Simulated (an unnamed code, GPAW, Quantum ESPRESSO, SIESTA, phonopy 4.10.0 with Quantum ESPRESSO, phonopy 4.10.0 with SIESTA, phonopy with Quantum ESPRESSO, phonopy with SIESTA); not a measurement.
# CsH (F-43m): bases and programs for finite displacements

How far do programs and bases agree on the phonons of CsH (F-43m)?

Program: Quantum ESPRESSO 7.5. Level of theory: DFT LDA, scalar-relativistic, plane waves, JTH PAW pseudopotentials (first level). Results are calculated unless marked as measured.

The structure was built from a prototype and need not be the compound's stable phase.

## (1) The starting structure

It takes space group F-43m (No. 216, cubic). The conventional cell has a = 6.664 Å, b = 6.664 Å, c = 6.664 Å, α = 90.00°, β = 90.00°, γ = 90.00°. Nearest to Cs lie 4 H at 2.89 Å. Nearest to H lie 4 Cs at 2.89 Å. Farther neighbours are not listed.

## (2) A probe with smearing

A cheap run with smearing and empty bands tells whether the crystal has a gap, which sets the smearing width and the k meshes later on.

This step: DFT LDA, scalar-relativistic, plane waves, PAW; PAW set soft_1 (unnamed code).

File input.yaml:

```yaml
crystal:
  lattice:
    - [0.0, 3.33223, 3.33223]
    - [3.33223, 0.0, 3.33223]
    - [3.33223, 3.33223, 0.0]
  atoms:
    - { symbol: Cs, position: [0.0, 0.0, 0.0] }
    - { symbol: H, position: [0.25, 0.25, 0.25] }
kpoints:
  mp_grid: { grid: [6, 6, 6] }
hamiltonian:
  xc: lda
  pseudopotentials: { kind: paw, paw: { folder: soft_1 }, xc_functional: pbe }
scf:
  occupations: { method: gaussian, width: 0.1 }
output:
  forces: true
  stress: true
  eigenvalues: true
```

Command:

```sh
dft run input.yaml --threads 4 --pin off --max-ram 9216MiB --backend cpu --events-out ev --progress --plain --runs-dir out
```

Numbers of over 12 decimals in the logs are rounded to 6 here.

Log:

```text
Engine: dft, x86_64-unknown-linux-gnu
Pseudopotentials: kind: paw
Pseudopotential: Cs, paw, valence charge 9, recommended cutoff 420 eV (normal), soft_1/Cs.paw
Pseudopotential: H, paw, valence charge 1, recommended cutoff 420 eV (normal), soft_1/H.paw
Functional definition: SPW92
  exchange = slater_x
  correlation = pw_c
Crystal: 2 atoms, lattice volume = 74.001 Å³
Basis set: ecut = 420 eV, 1459 PW (Γ)
Bands: 9, of which v1, the nominal top of the filled ones, is band 5 counted from 1 (4 counted from 0)
Symmetry: 24 space group operations
Space group: F-43m (ITA 216), of the structure as read, at distance tolerance 4.2e-5 Å
k-points: 16 of 216 (time reversal used)
Non-local potential: Cs, projectors of the file, l = 0: 3, l = 1: 2, l = 2: 2, l = 3: 2
Non-local potential: H, projectors of the file, l = 0: 2, l = 1: 1
PAW form: soft (Blöchl's): semilocal exchange-correlation on the pseudo side does not see the compensation charge
[...]
E_ewald      = -421.754241
  E_core_change = 0.270560  (= ΣΔE_core)
  E_smearing   = -0.000000  (= −TS)
  E_closure    = -0.000000  (closes the sum)
  Σ components = -5520.822923   (vs F -5520.822923, Δ=0.00e0)
--- Forces (eV/Å), atoms counted from 1 ---
  atom   1  Cs    -0.00000000     0.00000000     0.00000000
  atom   2  H     -0.00000000     0.00000000     0.00000000
  max |Σ_I F_I| component: 1.53e-16 eV/Å
--- Stress (GPa, compression-positive) ---
        0.083752      -0.000000      -0.000000
       -0.000000       0.083752       0.000000
       -0.000000       0.000000       0.083752
  P = ⅓ Tr σ = 0.0838 GPa (0.838 kbar)
--- Band table (eV; the first three rows and the last of 16) ---
  k-point 0: bands = ["-19.0261", "-5.5447", "-5.5447", "-5.5447", "0.6851", "6.1624", "7.0493", "7.0493", "7.0493"]
  k-point 1: bands = ["-19.0139", "-5.7241", "-5.5638", "-5.5638", "1.0040", "5.3917", "7.2180", "7.2180", "8.1950"]
  k-point 2: bands = ["-18.9893", "-6.0452", "-5.6013", "-5.6013", "1.4945", "5.2668", "7.1142", "7.1142", "8.4906"]
  k-point 15: bands = ["-18.9607", "-6.0801", "-5.8556", "-5.7601", "2.0412", "4.9782", "6.1767", "7.6939", "10.0570"]
[key lines of the parts left out:]
SCF converged after 7 iterations
Free energy (F): -5520.822923 eV
Fermi energy:    3.260347 eV
```

Wall time 2.2 s (4 threads of Intel Xeon at 2.50GHz (Skylake/Cascade Lake), shared host); peak memory 0.33 GiB; 3.4 s of CPU time.

Numbers from this step:

```yaml
pressure: 0.08375 GPa
gap_on_the_k_mesh: 2.433 eV
volume_per_atom: 37.00 Å³
```

A gap of 2.4 eV opens on this mesh, so the crystal is taken as an insulator; the start stands at 0.084 GPa.

## (3) Relaxing the cell, Quantum ESPRESSO LDA

A level has its own equilibrium cell, which is sought here; levels that aren't relaxed below take the first one's cell. Plane waves with JTH PAW potentials: the basis doesn't move with the atoms and converges with the cutoff.

This step: DFT LDA, scalar-relativistic, plane waves, JTH PAW pseudopotentials (Quantum ESPRESSO 7.5).

File relax.py:

```python
import os
import numpy as np
from ase.io import read, write
from ase.calculators.espresso import Espresso, EspressoProfile
from ase.constraints import FixSymmetry
from ase.optimize import BFGS
from ase.filters import FrechetCellFilter

def calculator(label):
    return Espresso(profile=EspressoProfile(command='mpirun -n 4 pw.x -nk 4', pseudo_dir=os.path.abspath('pseudo')), directory=label,
                    pseudopotentials={'Cs': 'Cs.upf', 'H': 'H.upf'}, kpts=(6, 6, 6),
                    input_data=dict(ecutwfc=54.0, ecutrho=270.0, occupations='smearing', smearing='gaussian', degauss=0.002, conv_thr=1e-10,
                                    mixing_beta=0.7, electron_maxstep=200, tprnfor=True, tstress=True))

atoms = read('POSCAR')
atoms.set_constraint(FixSymmetry(atoms, symprec=1e-3))
atoms.calc = calculator('relax')
opt = BFGS(FrechetCellFilter(atoms), trajectory='relax.traj')
if not opt.run(fmax=0.002, steps=80):
    raise RuntimeError('relaxation not converged')
print('cell', atoms.cell.cellpar().round(4), 'volume per atom', round(atoms.get_volume() / len(atoms), 4))
```

File POSCAR:

```
Cs H 
 1.0000000000000000
     0.0000000000000000    3.3322300000000000    3.3322300000000000
     3.3322300000000000    0.0000000000000000    3.3322300000000000
     3.3322300000000000    3.3322300000000000    0.0000000000000000
 Cs  H  
   1   1
Direct
  0.0000000000000000  0.0000000000000000 -0.0000000000000000
  0.2500000000000000  0.2500000000000000  0.2500000000000000
```

Command:

```sh
python relax.py
```

Log:

```text
[clock times left out]
Step          Energy          fmax
BFGS:    0    -5505.133320        0.004416
BFGS:    1    -5505.133320        0.004213
BFGS:    2    -5505.133533        0.000749
cell [ 4.7157  4.7157  4.7157 60.     60.     60.    ] volume per atom 37.0764
```

Little changed from the start: no atom moved by 0.005 Å and no cell edge by 0.1 %.

Numbers from this step:

- volume per atom: 37.08 Å³

The cutoff is raised for this step, since the stress converges more slowly than the forces and a low one would shrink the cell.

## (4) Displaced cells, Quantum ESPRESSO LDA (own cell)

Moving one atom of a 2×2×2 supercell by 0.03 Å and reading all forces gives a row of force constants; symmetry keeps the number of cells small.

File forces.py:

```python
import os
import numpy as np
from ase.io import read, write
from ase.calculators.espresso import Espresso, EspressoProfile
from glob import glob

def calculator(label):
    return Espresso(profile=EspressoProfile(command='mpirun -n 4 pw.x -nk 4', pseudo_dir=os.path.abspath('pseudo')), directory=label,
                    pseudopotentials={'Cs': 'Cs.upf', 'H': 'H.upf'}, kpts=(3, 3, 3),
                    input_data=dict(ecutwfc=40.0, ecutrho=200.0, occupations='smearing', smearing='gaussian', degauss=0.002, conv_thr=1e-10,
                                    mixing_beta=0.7, electron_maxstep=200, tprnfor=True, tstress=False))

forces = []
for name in sorted(glob('POSCAR-*')):
    atoms = read(name, format='vasp')
    atoms.calc = calculator(name.replace('POSCAR', 'disp'))
    forces.append(atoms.get_forces())
    print(name, 'energy', round(atoms.get_potential_energy(), 6), 'eV  largest force', round(float(abs(forces[-1]).max()), 5), 'eV/A', flush=True)
np.save('forces.npy', np.array(forces))
```

File POSCAR:

```
Cs H 
 1.0000000000000000
     0.0000000000000000    3.3345127999999993    3.3345127999999993
     3.3345127999999988    0.0000000000000000    3.3345127999999988
     3.3345127999999993    3.3345127999999997    0.0000000000000000
 Cs  H  
   1   1
Direct
  0.0000000000000000  0.0000000000000000 -0.0000000000000000
  0.2500000000000001  0.2500000000000000  0.2500000000000000
```

File displace.py:

```python
import phonopy
from phonopy.interface.calculator import read_crystal_structure, write_supercells_with_displacements

cell, info = read_crystal_structure('POSCAR', interface_mode='vasp')
ph = phonopy.Phonopy(cell, supercell_matrix=[2, 2, 2], primitive_matrix='P')
ph.generate_displacements(distance=0.03)
write_supercells_with_displacements('vasp', ph.supercell, ph.supercells_with_displacements)
ph.save('phonopy_disp.yaml')
print(len(ph.supercells_with_displacements), 'displaced supercells of', len(ph.supercell), 'atoms')
```

Command:

```sh
python displace.py
python forces.py
```

Log:

```text
POSCAR-001 energy -44040.647613 eV  largest force 0.03295 eV/A
POSCAR-002 energy -44040.647743 eV  largest force 0.0268 eV/A
```

Hardware: 4 MPI ranks.

The largest force components lie between 0.027 and 0.033 eV/Å. The forces are taken at 40 Ry, well under the cutoff of the relaxation, so they carry a larger basis error.

## (5) Force constants by phonopy, Quantum ESPRESSO LDA (own cell)

Forces over shifts give the constants, symmetry fills in the rest, and the drift of the forces is removed so that the acoustic modes vanish at Γ. Only wavevectors that fit the supercell are exact.

File phonons.py:

```python
import numpy as np
import phonopy

ph = phonopy.load('phonopy_disp.yaml', produce_fc=False, is_nac=False)
f = np.load('forces.npy')
ph.forces = f - f.mean(axis=1, keepdims=True)
ph.produce_force_constants()
ph.symmetrize_force_constants()
ph.run_mesh([2, 2, 2], is_gamma_center=True)
for q, w, x in zip(ph.mesh.qpoints, ph.mesh.weights, ph.mesh.frequencies):
    print('q', np.round(q, 4), 'weight', w, 'THz', np.round(x, 3))
ph.run_mesh([15, 15, 15], is_gamma_center=True)
ph.run_thermal_properties(temperatures=[100, 300], cutoff_frequency=0.05)
for t, F, S, C in zip(*ph.thermal_properties.thermal_properties):
    print(f'T {t:.0f} K  F {F:.3f} kJ/mol  S {S:.3f} J/K/mol  Cv {C:.3f} J/K/mol')
```

Command:

```sh
python phonons.py
```

Log:

```text
q [0. 0. 0.] weight 1 THz [-0.    -0.     0.    16.563 16.563 16.563]
q [-0.5  0.   0. ] weight 4 THz [ 0.286  0.286  2.066 16.261 16.261 20.232]
q [-0.5 -0.5  0. ] weight 3 THz [ 0.832  0.832  1.915 15.685 15.685 21.094]
T 100 K  F 8.493 kJ/mol  S 44.985 J/K/mol  Cv 24.315 J/K/mol
T 300 K  F -4.111 kJ/mol  S 77.795 J/K/mol  Cv 38.001 J/K/mol
```

Worked out from the results:

| Quantity | Value |
| --- | --- |
| share of modes beyond 3i cm⁻¹ on the dense interpolated mesh | 0.0053 |
| lowest frequency on the path | -6.885 cm⁻¹ |
| highest optical zone-centre mode (no LO-TO term) | 552.5 cm⁻¹ |
| lowest optical zone-centre mode | 552.5 cm⁻¹ |
| lowest mode on the q mesh (acoustic ones at the zone centre apart) | 9.53 cm⁻¹ |

No LO-TO term; unit eigenvectors of the mass-weighted matrix. Modes at Γ, with each element's share of the kinetic energy:

| mode | frequency (cm⁻¹) | symmetry | Cs % | H % |
| --- | --- | --- | --- | --- |
| 1 | 0.0 | T2 | 99 | 1 |
| 2 | 0.0 | T2 | 99 | 1 |
| 3 | 0.0 | T2 | 99 | 1 |
| 4 | 552.5 | T2 | 1 | 99 |
| 5 | 552.5 | T2 | 1 | 99 |
| 6 | 552.5 | T2 | 1 | 99 |

Displacements in mode 5 (552.5 cm⁻¹), the largest set to 1:
```
Cs1  0.00  0.00 -0.01
H2   0.00 -0.03  1.00
```

Frequencies (cm⁻¹) at each irreducible wavevector; negative means imaginary. Frequencies by wavevector:

| q (fractions) | star | mode 1 | mode 2 | mode 3 | mode 4 | mode 5 | mode 6 |
| --- | --- | --- | --- | --- | --- | --- | --- |
| 0 0 0 | 1 | 0 | 0 | 0 | 552.5 | 552.5 | 552.5 |
| -0.5 0 0 | 4 | 9.53 | 9.53 | 68.9 | 542.4 | 542.4 | 674.9 |
| -0.5 -0.5 0 | 3 | 27.74 | 27.74 | 63.89 | 523.2 | 523.2 | 703.6 |

Phonopy, no LO-TO term. The phonon branches at the labelled points (cm⁻¹):

| point | branch 1 | branch 2 | branch 3 | branch 4 | branch 5 | branch 6 |
| --- | --- | --- | --- | --- | --- | --- |
| Γ | 0 | 0 | 0 | 552 | 552 | 552 |
| halfway | 20 | 20 | 47 | 542 | 542 | 635 |
| X | 28 | 28 | 64 | 523 | 523 | 704 |
| halfway | 26 | 36 | 63 | 524 | 539 | 692 |
| U | 22 | 47 | 61 | 528 | 576 | 663 |
| jump to K | 22 | 47 | 61 | 528 | 576 | 663 |
| halfway | -6 | 31 | 51 | 544 | 562 | 623 |
| Γ | 0 | 0 | 0 | 552 | 552 | 552 |
| halfway | 6 | 6 | 49 | 548 | 548 | 617 |
| L | 10 | 10 | 69 | 542 | 542 | 675 |
| halfway | 20 | 38 | 64 | 535 | 584 | 649 |
| W | 40 | 41 | 60 | 526 | 622 | 623 |
| halfway | 34 | 35 | 62 | 525 | 555 | 681 |
| X | 28 | 28 | 64 | 523 | 523 | 704 |

The phonon branches as a text plot (rows in cm⁻¹):

```
    689 |         *******                        *            ***
    659 |       **       *                    *** *****     **
    630 |     **          *******           **         *****
    600 |    *            *****  **       **           **  **
    570 |  **            *     *** **** **           **      *
    541 |***********  **************************************  **
    511 |           *****                                   *****
    482 |
    452 |
    422 |
    393 |
    363 |
    334 |
    304 |
    274 |
    245 |
    215 |
    186 |
    156 |
    126 |
     97 |
     67 |       ****************             ********************
     38 |   **** *******************     ****       *************
      8 |********         *****************************
         Γ           X  U|K            Γ         L        W     X
```

The phonon density of states has structure finer than the step of the table below, so its rows give means over 25 cm⁻¹, whole bins alone (the curve runs from -16.9 to 733 cm⁻¹). Peaks (cm⁻¹: height): Cs 20.9: 0.0563, 58.6: 0.0519; H 539.9: 0.0485, 653.1: 0.0208.

Phonopy on the run's constants, 15x15x15 mesh, Gaussian sigma 5.4 cm-1. Table of phonon density of states by wavenumber; means over each step; values in 1/cm⁻¹/cell:

| wavenumber (cm⁻¹) | Cs | H |
| --- | --- | --- |
| 0 | 0.0151 | 1.2e-4 |
| 25 | 0.0506 | 3.6e-4 |
| 50 | 0.0397 | 1.1e-4 |
| 75 | 0.0139 | 6.0e-6 |
| 100 | 8.4e-7 | 0 |
| 125 | 0 | 0 |
| 150 | 0 | 0 |
| 175 | 0 | 0 |
| 200 | 0 | 0 |
| 225 | 0 | 0 |
| 250 | 0 | 0 |
| 275 | 0 | 0 |
| 300 | 0 | 0 |
| 325 | 0 | 0 |
| 350 | 0 | 0 |
| 375 | 0 | 0 |
| 400 | 0 | 0 |
| 425 | 0 | 0 |
| 450 | 0 | 0 |
| 475 | 0 | 0 |
| 500 | 3.6e-7 | 8.6e-5 |
| 525 | 1.9e-4 | 0.0236 |
| 550 | 2.7e-4 | 0.0365 |
| 575 | 6.8e-5 | 0.0134 |
| 600 | 2.9e-5 | 0.00837 |
| 625 | 2.1e-5 | 0.00953 |
| 650 | 2.0e-5 | 0.0188 |
| 675 | 4.7e-6 | 0.00766 |
| 700 | 0 | 0.00149 |

The thermal lines of the log leave the imaginary modes out and are not taken as results.

The lowest mode on the 2×2×2 mesh, acoustic ones at Γ apart, lies at 10 cm⁻¹.

## (6) Forces on displaced supercells, SIESTA LDA DZP

Strictly confined atomic orbitals (DZP) keep the basis small; forces then carry an error of the basis and a ripple from the real-space grid.

This step: DFT LDA, numerical atomic orbitals (DZP), PseudoDojo norm-conserving pseudopotentials converted to PSML (SIESTA 5.4.2).

File forces.py:

```python
import os
import numpy as np
from ase.io import read, write
from ase.units import Rydberg
from ase.calculators.siesta import Siesta
from ase.calculators.siesta.parameters import Species
from glob import glob

def calculator(label):
    return Siesta(label='siesta', directory=label, command='mpirun -n 4 siesta < PREFIX.fdf > PREFIX.out', xc='PW92', basis_set='DZP',
                  energy_shift=0.01 * Rydberg, mesh_cutoff=800 * Rydberg, spin='non-polarized', pseudo_path=os.path.abspath('pseudo'), symlink_pseudos=True,
                  species=[Species(symbol=e, basis_set='DZP', pseudopotential=e + '.psml') for e in ['Cs', 'H']],
                  fdf_arguments={'kgrid.MonkhorstPack': ['3 0 0 0.0', '0 3 0 0.0', '0 0 3 0.0'], 'SCF.DM.Tolerance': 1e-6, 'MaxSCFIterations': 200, 'SCF.MustConverge': True,
                                 'ElectronicTemperature': '0.01 eV', 'SCF.Mixer.Weight': 0.2, 'SCF.Mixer.History': 8, 'Diag.ParallelOverK': True,
                                 'Grid.CellSampling': ['0.5 0.5 0.0', '0.5 0.0 0.5', '0.0 0.5 0.5']})

forces = []
for name in sorted(glob('POSCAR-*')):
    atoms = read(name, format='vasp')
    atoms.calc = calculator(name.replace('POSCAR', 'disp'))
    forces.append(atoms.get_forces())
    print(name, 'energy', round(atoms.get_potential_energy(), 6), 'eV  largest force', round(float(abs(forces[-1]).max()), 5), 'eV/A', flush=True)
np.save('forces.npy', np.array(forces))
```

POSCAR is that of step 4.

displace.py is that of step 4.

Command:

```sh
python displace.py
python forces.py
```

Log:

```text
POSCAR-001 energy -5221.417976 eV  largest force 0.04601 eV/A
POSCAR-002 energy -5221.418153 eV  largest force 0.03784 eV/A
```

Numbers from this step:

| Quantity | Value |
| --- | --- |
| net force left over, by displaced cell | 0.00102, 0.0012 eV/Å |

The largest force components lie between 0.038 and 0.046 eV/Å.

## (7) Force constants by phonopy, SIESTA LDA DZP

phonons.py is that of step 5.

Command:

```sh
python phonons.py
```

Log:

```text
q [0. 0. 0.] weight 1 THz [-0.     0.     0.    19.444 19.444 19.444]
q [-0.5  0.   0. ] weight 4 THz [-0.302 -0.302  2.454 19.477 19.477 23.724]
q [-0.5 -0.5  0. ] weight 3 THz [ 0.974  0.974  2.253 19.389 19.389 24.147]
T 100 K  F 11.041 kJ/mol  S 37.856 J/K/mol  Cv 22.100 J/K/mol
T 300 K  F 0.288 kJ/mol  S 66.641 J/K/mol  Cv 33.489 J/K/mol
```

Worked out from the results:

```
share of modes beyond 3i cm⁻¹ on the dense interpolated mesh       : 0.0403
lowest frequency on the path                                       : -13.89 cm⁻¹
highest optical zone-centre mode (no LO-TO term)                   : 648.6 cm⁻¹
lowest optical zone-centre mode                                    : 648.6 cm⁻¹
lowest mode on the q mesh (acoustic ones at the zone centre apart) : -10.06 cm⁻¹
```

No LO-TO term; unit eigenvectors of the mass-weighted matrix. Modes at Γ, with each element's share of the kinetic energy:

| mode | frequency (cm⁻¹) | symmetry | Cs % | H % |
| --- | --- | --- | --- | --- |
| 1 | 0.0 | T2 | 99 | 1 |
| 2 | 0.0 | T2 | 99 | 1 |
| 3 | 0.0 | T2 | 99 | 1 |
| 4 | 648.6 | T2 | 1 | 99 |
| 5 | 648.6 | T2 | 1 | 99 |
| 6 | 648.6 | T2 | 1 | 99 |

Frequencies (cm⁻¹) at each irreducible wavevector; negative means imaginary. Frequencies by wavevector:

| q (fractions) | star | mode 1 | mode 2 | mode 3 | mode 4 | mode 5 | mode 6 |
| --- | --- | --- | --- | --- | --- | --- | --- |
| 0 0 0 | 1 | 0 | 0 | 0 | 648.6 | 648.6 | 648.6 |
| -0.5 0 0 | 4 | -10.06 | -10.06 | 81.85 | 649.7 | 649.7 | 791.3 |
| -0.5 -0.5 0 | 3 | 32.49 | 32.49 | 75.14 | 646.8 | 646.8 | 805.5 |

Phonopy, no LO-TO term. The phonon branches at the labelled points (cm⁻¹):

| point | branch 1 | branch 2 | branch 3 | branch 4 | branch 5 | branch 6 |
| --- | --- | --- | --- | --- | --- | --- |
| Γ | 0 | 0 | 0 | 649 | 649 | 649 |
| halfway | 22 | 22 | 54 | 651 | 651 | 734 |
| X | 32 | 32 | 75 | 647 | 647 | 806 |
| halfway | 30 | 42 | 74 | 647 | 662 | 796 |
| U | 24 | 55 | 72 | 646 | 696 | 768 |
| jump to K | 24 | 55 | 72 | 646 | 696 | 768 |
| halfway | -14 | 35 | 60 | 647 | 670 | 731 |
| Γ | 0 | 0 | 0 | 649 | 649 | 649 |
| halfway | -7 | -7 | 57 | 649 | 649 | 724 |
| L | -10 | -10 | 82 | 650 | 650 | 791 |
| halfway | 19 | 44 | 76 | 648 | 693 | 764 |
| W | 47 | 48 | 71 | 650 | 732 | 734 |
| halfway | 40 | 40 | 73 | 648 | 674 | 786 |
| X | 32 | 32 | 75 | 647 | 647 | 806 |

The phonon branches as a text plot (rows in cm⁻¹):

```
    788 |         ********                     *******       ****
    754 |       **        ** ***             **       **** **
    720 |     **          ****  **         **          *****
    686 |   **          **    *** **     **          **     **
    652 |********************************************************
    618 |
    584 |
    549 |
    515 |
    481 |
    447 |
    413 |
    379 |
    345 |
    310 |
    276 |
    242 |
    208 |
    174 |
    140 |
    106 |
     71 |       *****************           *********************
     37 |  ***************   ********   ****        *************
      3 |******           *****************************
         Γ           X  U|K            Γ         L        W     X
```

The phonon density of states has structure finer than the step of the table below, so its rows give means over 50 cm⁻¹, whole bins alone (the curve runs from -23.7 to 838 cm⁻¹). Peaks (cm⁻¹: height): Cs 30.5: 0.0428, 73.9: 0.0449; H 648.4: 0.0758, 762.3: 0.0206.

Phonopy on the run's constants, 15x15x15 mesh, Gaussian sigma 6.2 cm-1. The phonon density of states by wavenumber; means over each step; values in 1/cm⁻¹/cell:

| wavenumber (cm⁻¹) | Cs | H |
| --- | --- | --- |
| 50 | 0.0352 | 1.5e-4 |
| 100 | 0.00599 | 2.3e-6 |
| 150 | 0 | 0 |
| 200 | 0 | 0 |
| 250 | 0 | 0 |
| 300 | 0 | 0 |
| 350 | 0 | 0 |
| 400 | 0 | 0 |
| 450 | 0 | 0 |
| 500 | 0 | 0 |
| 550 | 0 | 0 |
| 600 | 0 | 6.8e-6 |
| 650 | 2.3e-4 | 0.0307 |
| 700 | 4.5e-5 | 0.0108 |
| 750 | 2.2e-5 | 0.0143 |
| 800 | 1.2e-6 | 0.00390 |

The thermal lines of the log leave the imaginary modes out and are not taken as results.

The highest mode goes from 704 cm⁻¹ in the first level to 806 cm⁻¹ in the same cell. An imaginary mode of 10i cm⁻¹ appears.

(Continued in part 2 of 2.)

[Host names and launcher messages were left out of these logs when they were recorded.]

[Logs are printed without paths, hosts, clocks, repeated set-up lines and the standing remarks that a program may print on its own settings, such as how far it seeks lower states.]

[Hosts, paths, dates, database ids (printed as entryN), source tags and the programs' standing remarks are cut or masked in the printed files.]
